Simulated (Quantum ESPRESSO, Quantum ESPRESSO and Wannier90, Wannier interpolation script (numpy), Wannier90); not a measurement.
# 1T MoTe2 monolayer: intrinsic spin Hall effect

Aim: the intrinsic spin Hall conductivity of 1T MoTe2 monolayer and its change with filling.

Main program and level: Quantum ESPRESSO and Wannier90; PBE, plane waves, spinors with spin–orbit coupling; Wannier interpolation.

Most raw output is cut from this account.

## 1. The starting structure

The cell holds 3 atoms: 1 Mo and 2 Te. Cell: a = 4.006 Å, b = 4.006 Å, c = 16.370 Å, α = 90.0°, β = 90.0°, γ = 120.0°. own sheet built from covalent radii, 13 A of vacuum; start for a relaxation. Vacuum lies along c.

 

## 2. Coarse relaxation

The built sheet is only a guess, so atoms and in-plane cell are relaxed first, cheaply: no spin–orbit coupling and a coarse mesh. The height of the cell is held.

Contents of relax.in:

```
&control
  calculation = 'vc-relax', prefix = 'w', outdir = './tmp', pseudo_dir = './pseudo', forc_conv_thr = 2e-03, etot_conv_thr = 1e-5, nstep = 45
/
&system
  ibrav = 0, nat = 3, ntyp = 2
  ecutwfc = 72
  occupations = 'smearing', smearing = 'fd', degauss = 0.003675
/
&electrons
  conv_thr = 1e-09, mixing_beta = 0.4, electron_maxstep = 100
/
&ions
/
&cell
  cell_dofree = '2Dxy', press_conv_thr = 2.0
/
CELL_PARAMETERS angstrom
 4.0062400000 0.0000000000 0.0000000000
 -2.0031200000 3.4695060000 0.0000000000
 0.0000000000 0.0000000000 16.3700000000
ATOMIC_SPECIES
 Mo 1.0 Mo.upf
 Te 1.0 Te.upf
ATOMIC_POSITIONS crystal
 Mo 0.0000000000 0.0000000000 0.5000000000
 Te 0.3333333300 0.6666666700 0.6029239100
 Te 0.6666666700 0.3333333300 0.3970760900
K_POINTS automatic
 5 5 1 0 0 0
```

On the command line:

```bash
> OMP_NUM_THREADS=1 mpirun -n 4 pw.x -nk 4 -in relax.in > relax.out
```

Wall time 3.1 min (4 MPI ranks of Arm Neoverse V2, shared host).

Over 12 geometries the lattice constant goes from 4.006 to 3.525 Å and the thickness between the outer atoms from 3.37 to 3.70 Å; the total force ends at 0 eV/Å.

## 3. Relaxation

A finer mesh and a tighter force limit finish the relaxation; a new start also renews the basis for the changed cell.

Contents of relax.in:

```
&control
  calculation = 'vc-relax', prefix = 'w', outdir = './tmp', pseudo_dir = './pseudo', forc_conv_thr = 4e-04, etot_conv_thr = 1e-5, nstep = 45
/
&system
  ibrav = 0, nat = 3, ntyp = 2
  ecutwfc = 72
  occupations = 'smearing', smearing = 'fd', degauss = 0.003675
/
&electrons
  conv_thr = 1e-09, mixing_beta = 0.4, electron_maxstep = 100
/
&ions
/
&cell
  cell_dofree = '2Dxy', press_conv_thr = 0.5
/
CELL_PARAMETERS angstrom
 3.5249377109 0.0000000000 0.0000000000
 -1.7624688555 3.0526856044 0.0000000000
 0.0000000000 0.0000000000 16.3700000000
ATOMIC_SPECIES
 Mo 1.0 Mo.upf
 Te 1.0 Te.upf
ATOMIC_POSITIONS crystal
 Mo -0.0000000000 0.0000000000 0.5000000000
 Te 0.3333333333 0.6666666667 0.6130382074
 Te 0.6666666667 0.3333333333 0.3869617926
K_POINTS automatic
 7 7 1 0 0 0
```

Elapsed: 90 s, on 4 MPI ranks; 6 min of CPU time.

Over 9 geometries the lattice constant goes from 3.525 to 3.504 Å and the thickness between the outer atoms from 3.70 to 3.74 Å; the total force ends at 0.0028 eV/Å.

## 4. The state with spin–orbit coupling

A spin Hall current needs spin–orbit coupling here, so the states are spinors from the start. The run fixes the density and the energy scale for the windows of the Wannier step.

Contents of scf.in:

```
&control
  calculation = 'scf', prefix = 'w', outdir = './tmp', pseudo_dir = './pseudo'
/
&system
  ibrav = 0, nat = 3, ntyp = 2
  ecutwfc = 68
  occupations = 'smearing', smearing = 'fd', degauss = 0.003675
  nbnd = 59
  noncolin = .true., lspinorb = .true.
/
&electrons
  conv_thr = 1e-09, mixing_beta = 0.4, mixing_mode = 'plain', electron_maxstep = 100
/
CELL_PARAMETERS angstrom
 3.50442973 0.00000000 0.00000000
 -1.75221487 3.03492518 0.00000000
 0.00000000 0.00000000 16.37000000
ATOMIC_SPECIES
 Mo 1.0 Mo.upf
 Te 1.0 Te.upf
ATOMIC_POSITIONS crystal
 Mo 0.00000000 -0.00000000 0.50000000
 Te 0.33333333 0.66666667 0.61420753
 Te 0.66666667 0.33333333 0.38579247
K_POINTS automatic
 7 7 1 0 0 0
```

On the command line:

```bash
> OMP_NUM_THREADS=1 mpirun -n 4 pw.x -nk 4 -in scf.in > scf.out
```

Wall time 49 s (4 MPI ranks); 3.3 min of CPU time.

Read from the output:

* Fermi energy: 3.382 eV

The run, held to time reversal, converged; its Fermi energy lies at 3.38 eV on this program's zero.

## 5. States along a path

A path that lies mostly off the mesh serves as the test of the interpolation.

Contents of bands.in:

```
&control
  calculation = 'bands', prefix = 'w', outdir = './tmp', pseudo_dir = './pseudo', verbosity = 'low'
/
&system
  ibrav = 0, nat = 3, ntyp = 2
  ecutwfc = 68
  occupations = 'smearing', smearing = 'fd', degauss = 0.003675
  nbnd = 59
  noncolin = .true., lspinorb = .true.
/
&electrons
  conv_thr = 1e-09, mixing_beta = 0.4, mixing_mode = 'plain', electron_maxstep = 100, diago_full_acc = .true.
/
CELL_PARAMETERS angstrom
 3.50442973 0.00000000 0.00000000
 -1.75221487 3.03492518 0.00000000
 0.00000000 0.00000000 16.37000000
ATOMIC_SPECIES
 Mo 1.0 Mo.upf
 Te 1.0 Te.upf
ATOMIC_POSITIONS crystal
 Mo 0.00000000 -0.00000000 0.50000000
 Te 0.33333333 0.66666667 0.61420753
 Te 0.66666667 0.33333333 0.38579247
K_POINTS crystal_b
4
 0.00000000 0.00000000 0.00000000 10
 0.50000000 0.00000000 0.00000000 10
 0.33333333 0.33333333 0.00000000 10
 0.00000000 0.00000000 0.00000000 10
```

On the command line:

```bash
> OMP_NUM_THREADS=1 mpirun -n 4 pw.x -nk 4 -in bands.in > bands.out
```

It took 2 min on 4 MPI ranks.

## 6. Non-self-consistent run

This interface needs every point of a uniform mesh, without symmetry, and many empty states for the outer window.

Contents of nscf.in:

```
&control
  calculation = 'nscf', prefix = 'w', outdir = './tmp', pseudo_dir = './pseudo', verbosity = 'low'
/
&system
  ibrav = 0, nat = 3, ntyp = 2
  ecutwfc = 68
  occupations = 'smearing', smearing = 'fd', degauss = 0.003675
  nbnd = 122
  noncolin = .true., lspinorb = .true.
  nosym = .true., noinv = .true.
/
&electrons
  conv_thr = 1e-09, mixing_beta = 0.4, mixing_mode = 'plain', electron_maxstep = 100, diago_full_acc = .true.
/
CELL_PARAMETERS angstrom
 3.50442973 0.00000000 0.00000000
 -1.75221487 3.03492518 0.00000000
 0.00000000 0.00000000 16.37000000
ATOMIC_SPECIES
 Mo 1.0 Mo.upf
 Te 1.0 Te.upf
ATOMIC_POSITIONS crystal
 Mo 0.00000000 -0.00000000 0.50000000
 Te 0.33333333 0.66666667 0.61420753
 Te 0.66666667 0.33333333 0.38579247
K_POINTS crystal
25
 0.0000000000 0.0000000000 0.0000000000 0.04000000
 0.0000000000 0.2000000000 0.0000000000 0.04000000
 0.0000000000 0.4000000000 0.0000000000 0.04000000
 ... (the rest of the uniform mesh)
```

On the command line:

```bash
> OMP_NUM_THREADS=1 mpirun -n 4 pw.x -nk 4 -in nscf.in > nscf.out
```

Run time: 6.6 min. Hardware: 4 MPI ranks.

## 7. The interface to Wannier90

Overlaps between neighbouring points give spreads and the position operator; the spin matrices serve the spin current.

Contents of pw2wan.in:

```
&inputpp
  outdir = './tmp', prefix = 'w', seedname = 'w'
  write_mmn = .true., write_amn = .true., write_spn = .true., spn_formatted = .true.
/
```

On the command line:

```bash
> OMP_NUM_THREADS=1 mpirun -n 4 pw2wannier90.x -in pw2wan.in > pw2wannier90.out
```

Run time: 41 s. Hardware: 4 MPI ranks; 2.7 min of CPU time.

## 8. Wannier90

The subspace is chosen for smoothness across the zone with the frozen states kept; with no localisation steps the functions are the projections of the trial orbitals on that subspace.

Contents of w.win:

```
num_wann = 28
num_bands = 94
exclude_bands = 1-28
dis_win_max = 22.1
dis_froz_max = 6.51
dis_num_iter = 40
dis_conv_tol = 1e-7
dis_mix_ratio = 0.8
num_iter = 0
conv_tol = 1e-6
conv_window = 4
num_print_cycles = 50
guiding_centres = true
spinors = true
spn_formatted = true
write_u_matrices = true
begin projections
f=0.000000,-0.000000,0.500000:s;d
f=0.333333,0.666667,0.614208:s;p
f=0.666667,0.333333,0.385792:s;p
end projections
begin unit_cell_cart
ang
 3.50442973 0.00000000 0.00000000
 -1.75221487 3.03492518 0.00000000
 0.00000000 0.00000000 16.37000000
end unit_cell_cart
begin atoms_frac
Mo 0.00000000 -0.00000000 0.50000000
Te 0.33333333 0.66666667 0.61420753
Te 0.66666667 0.33333333 0.38579247
end atoms_frac
mp_grid = 5 5 1
begin kpoints
 0.0000000000 0.0000000000 0.0000000000
 0.0000000000 0.2000000000 0.0000000000
 0.0000000000 0.4000000000 0.0000000000
 ... (the rest of the uniform mesh)
end kpoints
```

On the command line:

```bash
> OMP_NUM_THREADS=1 mpirun -n 4 wannier90.x w > wannier90.out
```

Numbers from this step:

```
gauge-invariant spread : 43.85 Å²
diagonal spread        : 0.07473 Å²
off-diagonal spread    : 14.34 Å²
total spread           : 58.27 Å²
```

## 9. Check of the interpolation

Before any sum the model is held against the path.

Contents of w.win:

```
(the same file with)
geninterp = true
```

On the command line:

```bash
> OMP_NUM_THREADS=1 postw90.x w > geninterp.out
```

Wannier model against the run's bands. Electronic bands along the path, in eV, zero at the Fermi level; # counts the bands kept:

| point | #11 | #12 | #13 | #14 | #15 | #16 | #17 | #18 |
| --- | --- | --- | --- | --- | --- | --- | --- | --- |
| Γ | -0.80 | -0.80 | -0.79 | -0.79 | 0.95 | 0.95 | 1.75 | 1.75 |
| halfway | -1.48 | -1.48 | -1.13 | -1.13 | 0.32 | 0.32 | 1.10 | 1.10 |
| M | -1.94 | -1.94 | -0.61 | -0.61 | 0.61 | 0.61 | 0.81 | 0.81 |
| halfway | -2.46 | -2.46 | -0.59 | -0.59 | 0.63 | 0.63 | 0.85 | 0.85 |
| K | -3.14 | -3.14 | 0.03 | 0.03 | 0.18 | 0.18 | 0.61 | 0.61 |
| halfway | -1.70 | -1.70 | -0.77 | -0.77 | 0.10 | 0.10 | 0.80 | 0.80 |
| Γ | -0.80 | -0.80 | -0.79 | -0.79 | 0.95 | 0.95 | 1.75 | 1.75 |

The same for DFT:

| point | #11 | #12 | #13 | #14 | #15 | #16 | #17 | #18 |
| --- | --- | --- | --- | --- | --- | --- | --- | --- |
| Γ | -0.80 | -0.80 | -0.79 | -0.79 | 0.95 | 0.95 | 1.75 | 1.75 |
| M | -1.94 | -1.94 | -0.66 | -0.66 | 0.63 | 0.63 | 0.95 | 0.95 |
| K | -3.10 | -3.10 | 0.02 | 0.02 | 0.15 | 0.15 | 0.56 | 0.56 |
| Γ | -0.80 | -0.80 | -0.79 | -0.79 | 0.95 | 0.95 | 1.75 | 1.75 |

Numbers from this step:

```yaml
miss_along_the_path_near_the_fermi_energy_r_m_s: 0.0356 eV
miss_along_the_path_near_the_fermi_energy_largest: 0.1412 eV
```

## 10. Berry-phase sums

The spin Berry curvature peaks sharply where spin–orbit coupling splits states near the Fermi energy, so the sum is repeated on finer meshes, and a temperature smooths the occupation step.

A script takes Wannier90's subspace and gauge as they are, with no iterations of its own, and reads the exact spin matrices. Pairs of states closer than 0.02 eV are damped in the spin and orbital sums (the key broadening serves the optics alone). Meshes are rounded to multiples of the Wannier mesh, and the results are averaged over the point group, which imposes its zeros and equalities. The cell holds 16.4 Å along the normal, vacuum included. Logs give S/cm of that cell; tables and results give the sheet's conductance, and components with a current or field along the normal have no meaning.

Contents of berry.in:

```
seed = w
model = wannier90
reduce_mesh = true
fermi_energy = 3.39963
temperature = 100
threads = 4
meshes = 55 55 1  115 115 1  175 175 1
outer_window = -10.1 22.1
frozen_window = -10.1 6.51
broadening = 0.05
filled_bands = 18
```

On the command line:

```bash
> python berry.py berry.in
```

It took 4.2 s on 4 threads; peak memory 0.19 GiB.

The coarse mesh showed a gap, so the Fermi energy was left as typed; on the dense mesh the bands cross it and the electron count is off, so these sums are not taken as properties.

Numbers from this step:

```
least singular value of the projections            : 0.2765
miss along the path near the Fermi energy, r.m.s.  : 0.0356 eV
miss along the path near the Fermi energy, largest : 0.1412 eV
```

## 11. What came out

```yaml
hall_conductivities: none obtained
```

No Hall value is taken from this chain: the electron count at the typed Fermi energy is off, as told above.

[Logs and program files are shortened in this print: banners, set-up blocks, solver, clock and traceback lines can be left out without a mark of their own.]

[Logs are printed without paths, hosts, clocks, repeated set-up lines and the standing remarks that a program may print on its own settings, such as how far it seeks lower states.]

[Hosts, paths, dates, database ids (printed as entryN), source tags and the programs' standing remarks are cut or masked in the printed files.]

[Where a cell is said to come from a database of computed structures, the database is the Materials Project.]

[Lattice constants of own cells that a recipe calls measured were typed without a cited source.]

[This study's Quantum ESPRESSO runs used version 7.5.]
